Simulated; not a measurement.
Entries from a set of simulations; values are calculated unless marked as measured.

```cif
data_ni15te
_symmetry_space_group_name_H-M 'P 1'
_symmetry_Int_Tables_number 1
_cell_length_a 3.5200
_cell_length_b 7.4670
_cell_length_c 23.5568
_cell_angle_alpha 90.000
_cell_angle_beta 90.000
_cell_angle_gamma 90.000
_cell_volume 619.17
loop_
_atom_site_label
_atom_site_type_symbol
_atom_site_fract_x
_atom_site_fract_y
_atom_site_fract_z
_atom_site_occupancy
Ni1 Ni 0.00000 0.00000 0.36083 1
Ni2 Ni 0.00000 0.33333 0.36083 1
Ni3 Ni 0.00000 0.66667 0.36083 1
Ni4 Ni 0.50000 0.16667 0.41366 1
Ni5 Ni 0.50000 0.50000 0.41366 1
Ni6 Ni 0.50000 0.83333 0.41366 1
Ni7 Ni 0.00000 0.99906 0.46530 1
Ni8 Ni 0.00000 0.33427 0.46530 1
Ni9 Ni 0.00000 0.66667 0.46504 1
Ni10 Ni 0.50000 0.16667 0.51749 1
Ni11 Ni 0.50000 0.50125 0.52081 1
Ni12 Ni 0.50000 0.83208 0.52081 1
Ni13 Ni 0.00000 0.99431 0.57141 1
Ni14 Ni 0.00000 0.33903 0.57141 1
Ni15 Ni 0.00000 0.66667 0.56741 1
Te16 Te 0.50000 0.16667 0.62935 1
_calc_subject 'Simulated STM of Ni(110)-(3x1)-Te, hollow site'
_calc_method 'plane-wave DFT, PBE, built-in PAW; Tersoff-Hamann images (and 3 further levels or steps)'
_calc_program 'unnamed code'
_calc_settings_of_one_run 'cutoff 420 eV, 18×8×1 k-mesh, Fermi-Dirac occupations, smearing width 0.05 eV, collinear spin, surface Ni(110)-(3x1)-Te, hollow site, biases (-0.2, -0.7, -1.5, 0.2, 0.7, 1.5) V, heights (2.5, 4) Å, PAW set soft 2, starting moments on Ni, summing to 10.5 μB'
_calc_cost '6 runs, 56 min in all on 8 threads of Arm Neoverse V2, shared host (the runs of this entry)'
_calc_notes 'The run is spin-polarised, with a total moment of 9.43 μB a cell (absolute 10.73). The program’s warnings: moment headroom below auto and xc potential rough in thin density. The in-plane cell was held at the value typed in, not relaxed. Spin-orbit coupling is left out, which matters for the bands of elements this heavy.'
_calc_work_function '4.40 eV'
_calc_filled_states_sample_bias_minus_0p2_v_setpoint_the_mean_density_at_4_a 'corrugation 1.1 Å, highest over Te'
_calc_filled_states_sample_bias_minus_0p7_v_setpoint_the_mean_density_at_4_a 'corrugation 1.3 Å, highest over Te'
_calc_filled_states_sample_bias_minus_1p5_v_setpoint_the_mean_density_at_4_a 'corrugation 1.2 Å, highest over Te'
_calc_empty_states_sample_bias_plus_0p2_v_setpoint_the_mean_density_at_4_a 'corrugation 1.5 Å, highest over Te'
_calc_empty_states_sample_bias_plus_0p7_v_setpoint_the_mean_density_at_4_a 'corrugation 1.2 Å, highest over Te'
_calc_empty_states_sample_bias_plus_1p5_v_setpoint_the_mean_density_at_4_a 'corrugation 1.4 Å, highest over Te'
```

[Logs are printed without paths, hosts, clocks, repeated set-up lines and the standing remarks that a program may print on its own settings, such as how far it seeks lower states.]

[Hosts, paths, dates, database ids (printed as entryN), source tags and the programs' standing remarks are cut or masked in the printed files.]
